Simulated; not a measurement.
# Decaying states in the gap of ScCuSO

Aim: relax a made-up compound, ScCuSO, and see how good a tunnel barrier it would be. It is built by putting S for part of the O in the ScCuO2 structure of space group R-3m, with the volume rescaled by atomic radii. The parent structure comes from the Materials Project.

Calculated with an electronic-structure code; LDA DFT, plane waves, PAW files, in the first sound run; inputs show where later runs differ.

The structure was built from a prototype and need not be the compound's stable phase.

**1. The starting structure**

The structure is trigonal, space group R3m (No. 160). Conventional cell: a = 3.363 Å, b = 3.363 Å, c = 17.811 Å, α = 90.00°, β = 90.00°, γ = 120.00°. Nearest to Sc lie 3 S at 2.22 Å and 3 O at 2.22 Å. Cu has 1 O at 1.90 Å and 1 S at 1.90 Å nearest. Nearest to O lie 1 Cu at 1.90 Å and 3 Sc at 2.22 Å. S has 1 Cu at 1.90 Å and 3 Sc at 2.22 Å nearest. It derives from ScCuO2. S for part of the O in the ScCuO2 structure of space group R-3m. Farther neighbours and most contacts between anions are not listed.

**2. Cell and atoms at rest**

The substituted atoms don't fit the parent's cell, so cell and atoms relax together. A small smearing keeps the run stable in case the gap closes on the way.

Contents of input.yaml:

```yaml
crystal:
  lattice:
    - [1.6817067624, 0.970933852, 5.9370622025]
    - [-1.6817067624, 0.970933852, 5.9370622025]
    - [0.0, -1.941867704, 5.9370622025]
  atoms:
    - { symbol: Sc, position: [0.5, 0.5, 0.5] }
    - { symbol: Cu, position: [0.0, 0.0, 0.0] }
    - { symbol: O, position: [0.89317, 0.89317, 0.89317] }
    - { symbol: S, position: [0.10683, 0.10683, 0.10683] }
kpoints:
  mp_grid: { grid: [8, 8, 8] }
scf:
  occupations: { method: gaussian, width: 0.03 }
hamiltonian:
  xc: lda
output:
  forces: true
  stress: true
relax:
  f_tol: 0.02
  max_steps: 60
  cell: {}
```

The run is started by

```sh
dft run input.yaml --threads 2 --pin off --max-ram 4096MiB --backend cpu --events-out ev --progress --plain --runs-dir out
```

Numbers of over 12 decimals in the logs are rounded to 6 here.

The log of the run:

```text
basis.fft_grid_basis auto: the FFT boxes are laid along the combinations [[1, 0, -1], [0, 1, -1], [0, 0, 1]] of the cell's own vectors, 3.363, 3.363 and 6.247 Å long. The dense box has 24×24×45 points. Along the cell's own vectors, as sized, it would have 45×45×45, 3.52 times as many. Of the 6 symmetry operations that the crystal satisfies within crystal.symmetry.tolerance (time reversal apart; of a slab, those that  [...]
Engine: dft, aarch64-unknown-linux-gnu
Pseudopotentials: kind: paw
Pseudopotential: Sc, paw, valence charge 11, recommended cutoff 420 eV (normal), Sc.paw
Pseudopotential: Cu, paw, valence charge 19, recommended cutoff 420 eV (normal), Cu.paw
Pseudopotential: O, paw, valence charge 6, recommended cutoff 420 eV (normal), O.paw
Pseudopotential: S, paw, valence charge 6, recommended cutoff 420 eV (normal), S.paw
Functional definition: SPW92
  exchange = slater_x
  correlation = pw_c
Crystal: 4 atoms, lattice volume = 58.165 Å³
Basis set: ecut = 420 eV, 1135 PW (Γ), FFT grids on a1−a3, a2−a3, a3
Bands: 26, of which v1, the nominal top of the filled ones, is band 21 counted from 1 (20 counted from 0)
Symmetry: 6 space group operations
Space group: R3m (ITA 160), of the structure as read, at distance tolerance 3.9e-5 Å
k-points: 65 of 512 (time reversal used)
Non-local potential: Sc, projectors of the file, l = 0: 3, l = 1: 2, l = 2: 3, l = 3: 1
Non-local potential: Cu, projectors of the file, l = 0: 3, l = 1: 2, l = 2: 3, l = 3: 1
Non-local potential: O, projectors of the file, l = 0: 2, l = 1: 2, l = 2: 1
Non-local potential: S, projectors of the file, l = 0: 2, l = 1: 2, l = 2: 2
PAW form: soft (Blöchl's): semilocal exchange-correlation on the pseudo side does not see the compensation charge
PAW frozen core: Sc, regenerated for the run's functional, and the local potential with it (the file was generated under x = pbe(κ = 0.804, μ = 0.219515), c = pbe(β = 0.066725))
PAW frozen core: Cu, regenerated for the run's functional, and the local potential with it (the file was generated under x = pbe(κ = 0.804, μ = 0.219515), c = pbe(β = 0.066725))
PAW frozen core: O, regenerated for the run's functional, and the local potential with it (the file was generated under x = pbe(κ = 0.804, μ = 0.219515), c = pbe(β = 0.066725))
PAW frozen core: S, regenerated for the run's functional, and the local potential with it (the file was generated under x = pbe(κ = 0.804, μ = 0.219515), c = pbe(β = 0.066725))
PAW one-centre angular grid: Sc, 590 points (default); XC on 64 Gauss nodes
PAW one-centre angular grid: Cu, 590 points (default); XC on 64 Gauss nodes
PAW one-centre angular grid: O, 110 points (default); XC on 64 Gauss nodes
PAW one-centre angular grid: S, 110 points (default); XC on 64 Gauss nodes
Initial density: superposition of atomic densities (neutral atoms: chi_scale 0, normalization atom), corrected by the library's trained network
Initial wavefunctions: pseudopotential atomic-orbital guess
Functional: x = slater, c = lda
SCF iter   1: F=—  HF=-10072.114589 eV  |F-HF|=—  |Δ(HF+E_count)|=         —  Δρ=1.60e-2  dr2=1.22e-1  ethr=1.77e-3  ⟨swp⟩=6.0  Hψ=7283  notcnv=0
preconditioner: auto → Resta (q_TF=auto, 2.584 Å⁻¹)  ε∞=5.8  [insulator: Δε(μ)=1.483 eV  Ē_g=12.545 eV  σ=0.030 eV  W_gap=1.00  n_scr=22 (ndim 8)  ℏωp=27.5 eV  f_vac=0.024  D(μ)=0.00/eV (n_scr^D=0)  ε∞_Penn≈5.8]
SCF iter   2: F=—  HF=-10072.091936 eV  |F-HF|=—  |Δ(HF+E_count)|=   2.27e-2  Δρ=8.03e-3  dr2=3.63e-2  ethr=2.91e-4  ⟨swp⟩=2.0  Hψ=3313  notcnv=0  defer=65
SCF iter   3: F=—  HF=-10072.085360 eV  |F-HF|=—  |Δ(HF+E_count)|=   6.58e-3  Δρ=4.92e-3  dr2=9.59e-3  ethr=8.64e-5  ⟨swp⟩=2.0  Hψ=2563  notcnv=0  defer=65
SCF iter   4: F=—  HF=-10072.083349 eV  |F-HF|=—  |Δ(HF+E_count)|=   2.01e-3  Δρ=1.93e-3  dr2=3.00e-3  ethr=2.28e-5  ⟨swp⟩=2.0  Hψ=2453  notcnv=0  defer=65
SCF iter   5: F=—  HF=-10072.082533 eV  |F-HF|=—  |Δ(HF+E_count)|=   8.16e-4  Δρ=4.90e-4  dr2=2.23e-4  ethr=7.15e-6  ⟨swp⟩=1.8  Hψ=2313  notcnv=0  defer=65
SCF iter   6: F=—  HF=-10072.082456 eV  |F-HF|=—  |Δ(HF+E_count)|=   7.63e-5  Δρ=1.68e-4  dr2=1.71e-5  ethr=5.32e-7  ⟨swp⟩=1.9  Hψ=2644  notcnv=0  defer=65
SCF iter   7: F=—  HF=-10072.082449 eV  |F-HF|=—  |Δ(HF+E_count)|=   7.14e-6  Δρ=2.64e-5  dr2=5.16e-7  ethr=4.06e-8  ⟨swp⟩=2.1  Hψ=2296  notcnv=0  defer=65
SCF iter   8: F=—  HF=-10072.082449 eV  |F-HF|=—  |Δ(HF+E_count)|=   4.34e-8  Δρ=1.85e-5  dr2=1.55e-7  ethr=2.38e-10  ⟨swp⟩=4.6  Hψ=5870  notcnv=0
SCF iter   9: F=-10072.082449 eV  HF=-10072.082449 eV  |F-HF|=1.16e-8  |Δ(HF+E_count)|=   1.27e-8  Δρ=4.00e-6  dr2=9.02e-9  ethr=2.38e-10  ⟨swp⟩=4.0  Hψ=5355  notcnv=0
SCF 1 converged in 9 iterations: F = -10072.082449 eV  dr2 = 9.02e-9
  greatest PAW one-centre occupation: 1.000 electrons in one spin orbital (limit 2), on the Cu atom at site 1 (counted from 0), in its partial waves of l = 0
relax step   1: F+E_penalty+E_count = -10072.08244935 eV  Δ(F+E_penalty+E_count) = +0.000e0 eV  max|allowed force component| = 6.779e0 eV/Å  Δτ_max = 0.0000 Å  P = +21.637 GPa  Ω = 58.165 Å³  (9 SCF iters, dr2 threshold 1.00e-7 eV, accepted)
Crystal: 4 atoms, lattice volume = 62.256 Å³
Basis set: ecut = 420 eV, 1221 PW (Γ), FFT grids on a1−a3, a2−a3, a3
Initial density: handed on by an earlier stage of this run
Initial wavefunctions: those handed on with the density
iter 1 solved again at ethr=1.74e-3 eV; its pass at ethr=3.10e-3 eV (dr2=7.31e-1 eV) is discarded
SCF iter   1: F=—  HF=-10073.988869 eV  |F-HF|=—  |Δ(HF+E_count)|=         —  Δρ=2.81e-2  dr2=7.36e-1  ethr=1.74e-3  ⟨swp⟩=1.0  Hψ=9685  notcnv=0
preconditioner: auto → Resta (q_TF=auto, 2.555 Å⁻¹)  ε∞=9.0  [insulator: Δε(μ)=1.168 eV  Ē_g=8.502 eV  σ=0.030 eV  W_gap=1.00  n_scr=22 (ndim 8)  ℏωp=24.0 eV  f_vac=0.010  D(μ)=0.00/eV (n_scr^D=0)  ε∞_Penn≈9.0]
SCF iter   2: F=—  HF=-10073.865424 eV  |F-HF|=—  |Δ(HF+E_count)|=   1.23e-1  Δρ=1.87e-2  dr2=1.55e-1  ethr=1.74e-3  ⟨swp⟩=2.6  Hψ=2674  notcnv=0
SCF iter   3: F=—  HF=-10073.842245 eV  |F-HF|=—  |Δ(HF+E_count)|=   2.32e-2  Δρ=1.30e-2  dr2=1.19e-1  ethr=3.69e-4  ⟨swp⟩=2.0  Hψ=3771  notcnv=0  defer=65
SCF iter   4: F=—  HF=-10073.817871 eV  |F-HF|=—  |Δ(HF+E_count)|=   2.44e-2  Δρ=3.39e-3  dr2=8.03e-3  ethr=2.84e-4  ⟨swp⟩=2.3  Hψ=2525  notcnv=0  defer=65
SCF iter   5: F=—  HF=-10073.816409 eV  |F-HF|=—  |Δ(HF+E_count)|=   1.46e-3  Δρ=1.59e-3  dr2=1.67e-3  ethr=1.91e-5  ⟨swp⟩=2.6  Hψ=2866  notcnv=0  defer=65
SCF iter   6: F=—  HF=-10073.815945 eV  |F-HF|=—  |Δ(HF+E_count)|=   4.63e-4  Δρ=3.58e-4  dr2=1.23e-4  ethr=3.98e-6  ⟨swp⟩=2.6  Hψ=2758  notcnv=0  defer=65
[...]
Basis set: ecut = 420 eV, 1233 PW (Γ), FFT grids on a1−a3, a2−a3, a3
iter 1 solved again at ethr=4.00e-4 eV; its pass at ethr=3.10e-3 eV (dr2=1.68e-1 eV) is discarded
SCF iter   1: F=—  HF=-10074.019082 eV  |F-HF|=—  |Δ(HF+E_count)|=         —  Δρ=1.52e-2  dr2=1.69e-1  ethr=4.00e-4  ⟨swp⟩=1.0  Hψ=9330  notcnv=0
preconditioner: auto → Resta (q_TF=auto, 2.545 Å⁻¹)  ε∞=9.4  [insulator: Δε(μ)=0.468 eV  Ē_g=8.175 eV  σ=0.030 eV  W_gap=1.00  n_scr=22 (ndim 8)  ℏωp=23.7 eV  f_vac=0.005  D(μ)=0.00/eV (n_scr^D=0)  ε∞_Penn≈9.4]
SCF iter   2: F=—  HF=-10073.989012 eV  |F-HF|=—  |Δ(HF+E_count)|=   3.01e-2  Δρ=7.24e-3  dr2=4.41e-2  ethr=4.00e-4  ⟨swp⟩=2.0  Hψ=2217  notcnv=0
SCF iter   3: F=—  HF=-10073.979006 eV  |F-HF|=—  |Δ(HF+E_count)|=   1.00e-2  Δρ=2.10e-3  dr2=3.45e-3  ethr=1.05e-4  ⟨swp⟩=2.1  Hψ=2612  notcnv=0  defer=4
SCF iter   4: F=—  HF=-10073.978430 eV  |F-HF|=—  |Δ(HF+E_count)|=   5.76e-4  Δρ=1.42e-3  dr2=9.56e-4  ethr=8.22e-6  ⟨swp⟩=2.0  Hψ=3635  notcnv=0  defer=10
SCF iter   5: F=—  HF=-10073.978184 eV  |F-HF|=—  |Δ(HF+E_count)|=   2.46e-4  Δρ=3.22e-4  dr2=8.20e-5  ethr=2.28e-6  ⟨swp⟩=2.5  Hψ=2621  notcnv=0  defer=10
SCF iter   6: F=—  HF=-10073.978158 eV  |F-HF|=—  |Δ(HF+E_count)|=   2.56e-5  Δρ=7.11e-5  dr2=4.73e-6  ethr=1.95e-7  ⟨swp⟩=2.0  Hψ=2233  notcnv=0  defer=10
SCF iter   7: F=—  HF=-10073.978158 eV  |F-HF|=—  |Δ(HF+E_count)|=   4.85e-7  Δρ=2.65e-5  dr2=5.79e-7  ethr=1.13e-8  ⟨swp⟩=2.4  Hψ=2575  notcnv=0  defer=10
SCF iter   8: F=-10073.978158 eV  HF=-10073.978158 eV  |F-HF|=1.39e-8  |Δ(HF+E_count)|=   8.00e-8  Δρ=6.05e-6  dr2=3.21e-8  ethr=9.52e-10  ⟨swp⟩=4.0  Hψ=5598  notcnv=0
SCF 3 converged in 8 iterations: F = -10073.978158 eV  dr2 = 3.21e-8
relax step   3: F+E_penalty+E_count = -10073.97815788 eV  Δ(F+E_penalty+E_count) = -1.622e-1 eV  max|allowed force component| = 8.431e-1 eV/Å  Δτ_max = 0.1389 Å  P = -4.291 GPa  Ω = 63.802 Å³  energy of the carried Pulay correction = -1.057e-2 eV  (8 SCF iters, dr2 threshold 4.00e-7 eV, accepted)
[...]
relax step   4: F+E_penalty+E_count = -10074.04577774 eV  Δ(F+E_penalty+E_count) = -6.762e-2 eV  max|allowed force component| = 1.769e-1 eV/Å  Δτ_max = 0.0327 Å  P = +0.038 GPa  Ω = 62.019 Å³  energy of the carried Pulay correction = -7.337e-3 eV  (7 SCF iters, dr2 threshold 4.00e-7 eV, accepted)
[...]
relax step   5: F+E_penalty+E_count = -10074.04646529 eV  Δ(F+E_penalty+E_count) = -6.876e-4 eV  max|allowed force component| = 6.900e-2 eV/Å  Δτ_max = 0.0055 Å  P = -0.117 GPa  Ω = 62.114 Å³  energy of the carried Pulay correction = -7.511e-3 eV  (6 SCF iters, dr2 threshold 4.00e-7 eV, accepted)
[...]
relax step   6: F+E_penalty+E_count = -10074.04672671 eV  Δ(F+E_penalty+E_count) = -2.614e-4 eV  max|allowed force component| = 7.834e-3 eV/Å  Δτ_max = 0.0021 Å  P = +0.008 GPa  Ω = 62.044 Å³  energy of the carried Pulay correction = -7.382e-3 eV  (6 SCF iters, dr2 threshold 2.98e-7 eV, accepted)
[...]
relax step   7: F+E_penalty+E_count = -10074.05753688 eV  Δ(F+E_penalty+E_count) = -1.081e-2 eV  max|allowed force component| = 6.212e-3 eV/Å  Δτ_max = 0.0000 Å  P = +0.249 GPa  Ω = 62.044 Å³  stress off target by 4.15e-1 GPa  SCF on the basis re-selected at this cell (its energy is not comparable with the rows above)  (8 SCF iters)
[...]
relax step   8: F+E_penalty+E_count = -10074.05743137 eV  Δ(F+E_penalty+E_count) = +1.055e-4 eV  max|allowed force component| = 2.924e-3 eV/Å  Δτ_max = 0.0003 Å  P = -0.004 GPa  Ω = 62.163 Å³  energy of the carried Pulay correction = -2.086e-4 eV  (6 SCF iters, dr2 threshold 4.00e-7 eV, accepted)
iter 1 solved again at ethr=1.63e-7 eV; its pass at ethr=3.10e-3 eV (dr2=6.83e-5 eV) is discarded
SCF iter   1: F=—  HF=-10074.057617 eV  |F-HF|=—  |Δ(HF+E_count)|=         —  Δρ=9.94e-6  dr2=1.61e-8  ethr=1.63e-7  ⟨swp⟩=3.1  Hψ=11275  notcnv=0
eigensolver tolerance schedule: the retry pair's looser diagonalisation over-reported the residual by 4235.95 of it (diagonalisation noise at 0.29 of the residual, at the tolerance the schedule requests for it); recorded, not acted on — ethr = c·dr2/N_el stays at c = 1.0e-1
preconditioner: auto → Resta (q_TF=auto, 2.556 Å⁻¹)  ε∞=9.5  [insulator: Δε(μ)=0.870 eV  Ē_g=8.256 eV  σ=0.030 eV  W_gap=1.00  n_scr=22 (ndim 8)  ℏωp=24.0 eV  f_vac=0.004  D(μ)=0.00/eV (n_scr^D=0)  ε∞_Penn≈9.5]
SCF iter   2: F=—  HF=-10074.057618 eV  |F-HF|=—  |Δ(HF+E_count)|=   9.14e-7  Δρ=5.16e-6  dr2=6.44e-9  ethr=3.84e-11  ⟨swp⟩=2.3  Hψ=3051  notcnv=0
SCF iter   3: F=—  HF=-10074.057618 eV  |F-HF|=—  |Δ(HF+E_count)|=  4.40e-10  Δρ=1.33e-6  dr2=1.41e-9  ethr=1.53e-11  ⟨swp⟩=2.2  Hψ=2427  notcnv=0
SCF iter   4: F=—  HF=-10074.057618 eV  |F-HF|=—  |Δ(HF+E_count)|=  3.13e-10  Δρ=1.01e-6  dr2=6.88e-10  ethr=3.36e-12  ⟨swp⟩=2.0  Hψ=2994  notcnv=0
SCF iter   5: F=—  HF=-10074.057618 eV  |F-HF|=—  |Δ(HF+E_count)|=  1.27e-10  Δρ=2.55e-7  dr2=1.23e-10  ethr=1.64e-12  ⟨swp⟩=2.0  Hψ=2077  notcnv=0
SCF iter   6: F=-10074.057618 eV  HF=-10074.057618 eV  |F-HF|=1.82e-11  |Δ(HF+E_count)|=  2.18e-11  Δρ=9.36e-8  dr2=1.53e-11  ethr=1.00e-12  ⟨swp⟩=4.0  Hψ=5503  notcnv=0
SCF 9 converged in 6 iterations: F = -10074.057618 eV  dr2 = 1.53e-11
relax step   9: F+E_penalty+E_count = -10074.05761764 eV  Δ(F+E_penalty+E_count) = -1.863e-4 eV  max|allowed force component| = 2.947e-3 eV/Å  Δτ_max = 0.0000 Å  P = -0.002 GPa  Ω = 62.163 Å³  stress off target by 1.86e-2 GPa  SCF on the basis re-selected at this cell (its energy is not comparable with the rows above)  (6 SCF iters)
basis re-selected at this cell: Δ(F+E_penalty+E_count) = -1.863e-4 eV, ΔP = +0.002 GPa vs the last step (what re-selecting the basis moved, of the pressure what is left beyond the Pulay correction that the steps carried, after the strain that the cell walked since its last selection, with what the two solves' SCF thresholds leave and, on support functions, any second-order correction that the steps lacked; it is no m [...]
SCF converged after 6 iterations
Free energy (F): -10074.057618 eV
Harris-Foulkes:  -10074.057618 eV  (|F-HF|=1.82e-11)
Internal energy: -10074.057618 eV  (E = F + TS)
E sigma→0 (E₀):  -10074.057618 eV
Fermi energy:    9.736115 eV
--- Per-component energies (eV) ---
  E_band       = -652.708579
  E_kinetic    = 848.157274
  E_local      = -6929.847801  (includes V_loc(G=0)·N_el)
  E_nonlocal   = 561.259537
  E_hartree    = 2955.372472
  E_xc         = -362.651577
  E_vxc        = -427.255145  (∫ρ·V_xc dr)
  E_paw        = -3221.609707  (= ΣΔE_a)
  E_vpaw       = -615.770095  (= ΣTr[D̂ρ^β])
  E_aug_tail   = 0.002700  (compensation charges beyond the density's cutoff)
  E_ewald      = -3925.745217
  E_core_change = 1.004702  (= ΣΔE_core)
  E_smearing   = -0.000000  (= −TS)
  E_closure    = 0.000000  (closes the sum)
  Σ components = -10074.057618   (vs F -10074.057618, Δ=0.00e0)
--- Forces (eV/Å), atoms counted from 1 ---
  atom   1  Sc     0.00000000    -0.00000000    -0.00131791
  atom   2  Cu     0.00000000     0.00000000     0.00196719
  atom   3  O      0.00000000    -0.00000000    -0.00294745
  atom   4  S      0.00000000     0.00000000     0.00229773
  max |Σ_I F_I| component: 4.45e-7 eV/Å
--- Stress (GPa, compression-positive) ---
       -0.012549       0.000000       0.000000
        0.000000      -0.012549       0.000000
        0.000000       0.000000       0.018610
  P = ⅓ Tr σ = -0.0022 GPa (-0.022 kbar)
--- Relaxed structure (7 steps of the walk, 7 accepted, 2 SCFs on fresh bases) ---
  F+E_penalty+E_count = -10074.05761764 eV   max|allowed force component| = 2.947e-3 eV/Å   (the final SCF, on the basis selected at the relaxed cell)
  cell:  # Å, volume = 62.1625 Å³
    - [1.695442, 0.978864, 6.242699]
    - [-1.695442, 0.978864, 6.242699]
    - [0, -1.957727, 6.242699]
  atoms:
    - { symbol: Sc, position: [0.516942, 0.516942, 0.516942] }
    - { symbol: Cu, position: [-0.010472, -0.010472, -0.010472] }
    - { symbol: O, position: [0.893447, 0.893447, 0.893447] }
    - { symbol: S, position: [0.100083, 0.100083, 0.100083] }
```

Elapsed: 45 s, on 2 threads of Arm Neoverse V1, shared host; peak memory 0.41 GiB.

The steps of the relaxation:

```tsv
step	energy less that of the first step (eV)	largest force component (eV/Å)	pressure (GPa)	volume (Å³)
1	0.0000	6.7791	21.64	58.17
2	-1.7335	2.2742	2.68	62.26
3	-1.8957	0.8431	-4.29	63.80
4	-1.9633	0.1769	0.04	62.02
5	-1.9640	0.0690	-0.12	62.11
6	-1.9643	0.0078	0.01	62.04
7*	-1.9751	0.0062	0.25	62.04
8	-1.9750	0.0029	0.00	62.16
9*	-1.9752	0.0029	0.00	62.16
```

Relaxation steps marked * repeat the geometry before them on a plane-wave basis chosen anew for their cell, so energy and pressure can jump there.

Forces are held to the 6 operations that the run works with; a distortion that breaks them can't arise in this run.

```tsv
conventional cell, symmetrised	before	after	change
a (Å)	3.363	3.391	+0.8 %
b (Å)	3.363	3.391	+0.8 %
c (Å)	17.811	18.728	+5.1 %
volume (Å³/atom)	14.54	15.54	+6.9 %
```

The atoms that moved most (Å, as changes of fractional coordinates times the final cell):

```tsv
atom	dx	dy	dz	length
Sc1	0.000	0.000	0.317	0.317
Cu2	0.000	0.000	-0.196	0.196
S4	0.000	0.000	-0.126	0.126
O3	0.000	0.000	0.005	0.005
```

The relaxed structure:

```xyz
4
Lattice="1.6954 0.9789 6.2427 -1.6954 0.9789 6.2427 0.0000 -1.9577 6.2427" Properties=species:S:1:pos:R:3 pbc="T T T"
Sc    0.0000    0.0000    9.6813
Cu    0.0000    0.0000   -0.1961
O     0.0000    0.0000   16.7326
S     0.0000    0.0000    1.8744
```

Numbers from this step:

```
free energy  : -10074.0576 eV
Fermi energy : 9.736 eV
pressure     : -0.002163 GPa
```

The largest force component on a free atom ends at 0.0029 eV/Å.

**3. Band edges**

The energy window and the wavevectors of the next steps follow from the band edges, so these are searched first, off the mesh as well.

Contents of input.yaml:

```yaml
crystal:
  lattice:
    - [1.6954416559, 0.9788636964, 6.2426990428]
    - [-1.6954416559, 0.9788636964, 6.2426990428]
    - [0.0, -1.9577273929, 6.2426990428]
  atoms:
    - { symbol: Sc, position: [0.5169417136, 0.5169417136, 0.5169417136] }
    - { symbol: Cu, position: [-0.0104719958, -0.0104719958, -0.0104719958] }
    - { symbol: O, position: [0.8934468509, 0.8934468509, 0.8934468509] }
    - { symbol: S, position: [0.1000834312, 0.1000834312, 0.1000834312] }
kpoints:
  mp_grid: { grid: [8, 8, 8] }
  band_path: { path: [VBM, CBM], npoints: 30 }
scf:
  occupations: { method: fixed }
hamiltonian:
  xc: lda
output:
  eigenvalues: true
  write_potential: true
  write_density: true
  volumetric_format: npy
```

The log of the run:

```text
[...]
Crystal: 4 atoms, lattice volume = 62.163 Å³
Basis set: ecut = 420 eV, 1221 PW (Γ), FFT grids on a1−a2, a2, −a2+a3
Bands: 26, of which v1, the nominal top of the filled ones, is band 21 counted from 1 (20 counted from 0)
Symmetry: 6 space group operations
[...]
k-points: 65 of 512 (time reversal used)
[...]
SCF iter   1: F=—  HF=-10074.083573 eV  |F-HF|=—  |Δ(HF+E_count)|=         —  Δρ=1.54e-2  dr2=1.17e-1  ethr=1.77e-3  ⟨swp⟩=4.6  Hψ=6117  notcnv=0  defer=84
[...]
SCF iter   9: F=-10074.057618 eV  HF=-10074.057618 eV  |F-HF|=5.69e-9  |Δ(HF+E_count)|=   3.68e-8  Δρ=5.24e-6  dr2=1.25e-8  ethr=2.38e-10  ⟨swp⟩=7.0  Hψ=4924  notcnv=0
SCF 1 converged in 9 iterations: F = -10074.057618 eV  dr2 = 1.25e-8
[...]
NSCF: frozen V_eff on 32 k-points
[...]
SCF converged after 9 iterations
Free energy (F): -10074.057618 eV
[...]
Internal energy: -10074.057618 eV  (E = F + TS)
E sigma→0 (E₀):  -10074.057618 eV
Fermi energy:    9.301782 eV
[...]
--- Band table (eV; the first three rows and the last of 65) ---
  k-point 0: bands = [... 17 lower, 6.9429, 6.9429, 8.8645, 8.8645, 10.3497, 11.4801, 11.4801, 12.2931, ... 1 higher]
  k-point 1: bands = [... 17 lower, 6.9199, 6.9483, 8.2085, 8.6388, 10.6113, 11.4996, 11.7752, 12.4364, ... 1 higher]
  k-point 2: bands = [... 17 lower, 6.9606, 7.0458, 7.5642, 8.3254, 11.0892, 11.5440, 12.2617, 12.4279, ... 1 higher]
  k-point 64: bands = [... 17 lower, 6.8766, 6.8766, 9.3018, 9.3018, 11.4708, 11.4708, 11.5246, 13.0424, ... 1 higher]
```

Run time: 15 s. Hardware: 2 threads; peak memory 0.4 GiB; 30 s of CPU time.

Numbers from this step:

```
Fermi energy        : 9.302 eV
gap on the k-mesh   : 0.8698 eV
gap on path         : 0.8668 eV, by band count; negative where bands overlap
direct gap on path  : 1.911 eV
edge places on path : 0, 1.471 1/A along the path
```

Electronic bands along the path, in eV, zero at the Fermi level (highest filled level under fixed occupations); v1 is the highest filled band, c1 the lowest empty one:

```tsv
point	v4	v3	v2	v1	c1	c2	c3	c4
VBM	-2.43	-2.43	0.00	0.00	2.17	2.17	2.22	3.74
halfway	-2.20	-2.17	-1.79	-0.98	1.61	2.53	3.06	3.12
CBM	-2.13	-1.93	-1.61	-1.04	0.87	2.34	3.18	3.53
```

The searched edges give 0.867 eV, against 0.870 eV on the mesh.

[end of part 1 of 3]

[Logs are printed without paths, hosts, clocks, repeated set-up lines and the standing remarks that a program may print on its own settings, such as how far it seeks lower states.]

[Hosts, paths, dates, database ids (printed as entryN), source tags and the programs' standing remarks are cut or masked in the printed files.]
